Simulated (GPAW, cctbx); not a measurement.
# How far are the atoms of TiAu from free atoms?

Aim: compute the bonding part of the density of TiAu, find which reflections carry it, and see how it biases an ordinary refinement.

The structure was built from the caesium chloride structure type, with a starting volume within about 10 % of a database entry's, and then relaxed; it need not be the stable form. All numbers below are calculated.

### 1. Find the equilibrium geometry

The density hangs on the geometry, so cell and atoms are relaxed first, with the symmetry held. The cutoff is set higher than for the density because stress converges slowly with plane waves.

Settings: GPAW 26.7.0, PBE, 570 eV, 6×6×6 k-points, Fermi–Dirac width 0.1 eV, BFGS to 0.03 eV/Å.

```text
cell
1.0
     3.172896395    0.000000000    0.000000000
     0.000000000    3.172896395    0.000000000
     0.000000000    0.000000000    3.172896395
Ti Au
1 1
Direct
0.000000000 0.000000000 0.000000000
0.500000000 0.500000000 0.500000000
```

```console
$ OMP_NUM_THREADS=1 mpirun -n 4 gpaw python run.py > gpaw.log
```

```text
BFGS:    0      -10.376820        1.564457
BFGS:    1      -10.463383        0.934652
BFGS:    2      -10.518387        0.097391
BFGS:    3      -10.519511        0.007166
cell  3.2685 3.2685 3.2685  90.00 90.00 90.00
volume 34.918 A^3, largest force 0.000 eV/A, largest stress 0.07 GPa
```

After 3 steps the volume has changed by +9.3 % and the energy by -0.143 eV; the largest stress left is 0.07 GPa. It took 14 s on 4 cores of Arm Neoverse V1 (shared host), peak memory 0.71 GiB.

Relaxed structure: Pm-3m (no. 221), a = 3.2685 Å, b = 3.2685 Å, c = 3.2685 Å, α = 90.00°, β = 90.00°, γ = 90.00°.

```csv
atom,mult.,x,y,z
Au1,1,1/2,1/2,1/2
Ti1,1,0,0,0
```

### 2. The all-electron density

X-rays see the whole electron density, so the PAW density is rebuilt with its core regions. Subtracting spherical free atoms from the same code cancels the cores and leaves the deformation density Δρ, the part due to bonding.

Settings: PBE, 450 eV, 7×7×7 k-points, Fermi–Dirac width 0.1 eV; primitive cell of 2 atoms.

```console
$ OMP_NUM_THREADS=1 mpirun -n 4 gpaw python run.py > gpaw.log
```

```text
|iter:   1|       0s |  -11.974591 | -0.09 |       |
|iter:   2|       0s |  -11.448041 | -1.93 | -1.00 |
|iter:   3|       0s |  -10.547416 | -1.25 | -1.09 |
...
|iter:   8|       1s |  -10.415613c| -5.84 | -3.61 |
|iter:   9|       1s |  -10.415615c| -7.20 | -4.38c|
|iter:  10|       1s |  -10.415612c| -7.79c| -4.78c|
```

```text
grid (32, 32, 32)  electrons 101.000  moved by bonding 0.512 e
deformation density beyond 0.5 A of the nuclei: max 0.037, min -0.268 e/A^3
atom        x       y       z   Voronoi charge  moment
Au1    0.5000  0.5000  0.5000      0.058       0.00
Ti2    0.0000  0.0000  0.0000     -0.058       0.00
mean inner potential of superposed free atoms 25.964 V
total magnetic moment 0.000 muB
```

Deformation density in a plane through the shortest contact of the Au atom at the origin, in 0.01 e/Å³ (clipped at ±99); x from -1.6 to 4.4 Å, y from 2.4 down to -2.4 Å:

```text
  . -14   1   3  -1  -2   .   .  -3   1   3  -3 -21   .   . -15
 -7  -2   2   3   0  -2  -2  -3  -2   0   3   2  -8 -20  -8  -3
  0   2   3   3   2   2   0  -1  -1   1   2   3   3   0   0   2
  3   3   3   2   2   4   3   2   1   0   0   1   2   3   3   3
  2   3   1  -4 -11  -7   1   3   2  -1  -3  -3  -1   0   2   3
  2   3  -6  -4   . -21  -6   3   2  -2  -1   .  -2  -2   2   3
  2   3 -13   .   .   . -12   3   2  -2   .   .   .  -2   2   3
  2   3  -6 -21   .  -4  -5   3   2  -2  -2   .  -1  -2   2   3
  2   3   1  -7 -11  -4   1   3   2   0  -1  -3  -3  -1   1   3
  1   2   3   4   2   2   3   3   3   3   3   1   0   0   1   2
 -1  -1   1   2   2   3   3   2   0   0   3   3   2   1  -1  -1
 -2  -3  -2  -2   0   3   2  -3  -7 -20  -8   1   3   1  -2  -3
 -3   .   .  -2  -1   3   1 -14   .   . -21  -3   3   1  -3   .
```

Atoms in or within 0.15 Å of the plane: Au (0.0, 0.0), Ti (2.8, 0.0) Å. Dots mark points within about 0.45 Å of a nucleus; large values next to them are atomic features.

Ti gains most (-0.06 e) and Au loses most (+0.06 e), which isn't the order of electronegativity: valence and coordination count too, and Voronoi cells cut space at the midplane whatever the atoms' sizes. Along the shortest contact from the Au atom at the map's origin, Au–Ti at 2.83 Å, Δρ is +0.04 e/Å³ at the midpoint: little piles up between the atoms, as is usual in a metallic crystal, which this run finds. At the midpoints of other shortest contacts it is +0.03 (Au–Au, 3.27 Å) and +0.01 (Ti–Ti, 3.27 Å) e/Å³. Point values carry grid noise of about 0.01 e/Å³. The run needed 10 iterations, 5.5 s.

### 3. Structure factors

The Fourier components of Δρ, added to those of the free atoms, give the static X-ray structure factors; the Mott–Bethe relation turns them into the Fourier components V of the potential that fast electrons feel.

```text
static structure factors of the conventional cell: F in electrons, V (Mott-Bethe) in volts
   h  k  l      d  |F| table  |F| free   |F| DFT   change   |V| free  |V| DFT  change %
   0  1  0  3.2685    53.601    53.570    53.428   -0.143     4.809    5.009      4.2
   0  1  1  2.3112    81.475    81.382    81.065   -0.317    13.755   13.978      1.6
   1  1  1  1.8871    47.912    47.888    47.763   -0.125     4.259    4.318      1.4
   0  2  0  1.6342    72.023    71.940    71.833   -0.107    10.188   10.225      0.4
   0  2  1  1.4617    44.274    44.210    44.204   -0.007     3.587    3.589      0.1
   1  2  1  1.3344    65.606    65.569    65.606    0.037     8.281    8.272     -0.1
   0  2  2  1.1556    60.831    60.850    60.908    0.058     7.038    7.028     -0.1
   1  2  2  1.0895    39.332    39.316    39.359    0.044     2.755    2.749     -0.2
   0  3  0  1.0895    39.332    39.316    39.406    0.091     2.755    2.741     -0.5
   0  3  1  1.0336    57.121    57.167    57.231    0.064     6.147    6.138     -0.1
   1  3  1  0.9855    37.474    37.466    37.526    0.060     2.490    2.483     -0.3
   2  2  2  0.9435    54.142    54.184    54.184    0.001     5.471    5.471     -0.0
   0  3  2  0.9065    35.865    35.850    35.889    0.039     2.282    2.277     -0.2
```

The largest X-ray change is -0.32 e on 011, 0.4 % of |F|. For electrons V goes as (Z − F)/g², so a change of F counts against Z − F, which is small at low angle and wherever the atoms' terms cancel: |V| of 010 moves by +4.2 % (4.81 to 5.01 V) against -0.3 % in |F|. The last three rows change by 0.06 e or less, against 0.32 e at the top: the effect is concentrated at low angle. The tabulated Hartree–Fock atoms differ from the free DFT atoms by up to 0.09 e, so the choice of reference atom matters too.

### 4. The functional ladder

The same geometry is run with other functionals, to see whether the bonding signal is larger than the spread between approximations. Free atoms are LDA for LDA and PBE otherwise; meta-GGAs and hybrids keep PBE cores. Any other changed setting is in the row's label.

```
                    run  ΔF 011 (e)  ΔF 010 (e)  ΔF 111 (e)  q(Ti) (e)  moved (e)   time
                    PBE      -0.317      -0.143      -0.125     -0.058      0.512  5.5 s
                    LDA      -0.311      -0.139      -0.129     -0.051      0.500  5.2 s
                 revPBE      -0.313      -0.138      -0.125     -0.053      0.507  5.4 s
                 r2SCAN      -0.319      -0.088      -0.107     -0.011      0.525  8.2 s
             PBE 300 eV      -0.323      -0.139      -0.122     -0.055      0.513  4.9 s
             PBE 650 eV      -0.317      -0.143      -0.125     -0.058      0.509  6.8 s
              PBE 3×3×3      -0.280      -0.162      -0.142     -0.076      0.496  4.6 s
PBE width 1.2 (unsound)      -0.232      -0.251      -0.164     -0.141      0.422  5.7 s
```

At the base's settings ΔF(011) spans -0.319 to -0.311 e, a spread of 3 % of the PBE value; over the three listed reflections the spread is at most 38 %, so the sign holds and the size hangs on the functional. The run marked unsound (smearing far too wide) misses ΔF(011) by 0.085 e. Times are from shared hosts.

### 5. Refining ordinary atoms against data with bonding

Routine crystallography fits spherical atoms. To see the bias, intensities are simulated from tabulated atoms plus the DFT change ΔF, so that bonding alone can misfit (1574 reflections of the full sphere, merged to the counts below, to 0.45 Å, 0.5 % proportional noise plus counting noise, assumed isotropic U as listed, Δρ smeared by the mean U) and refined with cctbx over different ranges.

```
                    range  data      R1  GooF  U Au1 (true 0.0062)  U Ti1 (true 0.01)  largest shift (Å)  Δρ max, min (e/Å³)
                 all data    63  0.0016  1.17               0.0062             0.0100             0.0000         0.19, -0.36
 low resolution, d > 0.84    14  0.0009  0.95               0.0060             0.0099             0.0000         0.07, -0.05
     high order, d < 0.75    44  0.0015  1.05               0.0062             0.0100             0.0000         0.15, -0.22
occupancies free, d > 0.7    22  0.0014  1.32               0.0061             0.0099             0.0000         0.09, -0.10
```

With all data GooF is 1.17, so at this noise the bonding hardly shows; the top residual peak, near noise level, lies 1.63 Å from Ti and 1.63 Å from Ti, between them. No U is off by more than 3 s.u. at low resolution. Symmetry fixes every coordinate, so the shifts are zero by construction. With Au1 held at 1 and the scale free, the other occupancies refine to Ti1 1.000(0.003), within three s.u. of full.

### 6. Answer

Bonding moves 0.51 e in the primitive cell of TiAu and changes the structure factors of the conventional cell in the table above by at most 0.32 e (011, 0.4 %). The shortest bond, Au–Ti, has Δρ = +0.04 e/Å³ at its midpoint, with no localised bond charge. At the base's settings ΔF(011) spans -0.319 to -0.311 e, a spread of 3 % of the PBE value; over the three listed reflections the spread is at most 38 %, so the sign holds and the size hangs on the functional. With all data GooF is 1.17, so at this noise the bonding hardly shows. Limits: static density, frozen cores, no spin–orbit coupling.

[Outputs are excerpts: Python notices, other lines and further rows are left out; steps that failed or that the build refused (PBEsol, TPSS) are not shown.]

[Logs are printed without paths, hosts, clocks, repeated set-up lines and the standing remarks that a program may print on its own settings, such as how far it seeks lower states.]
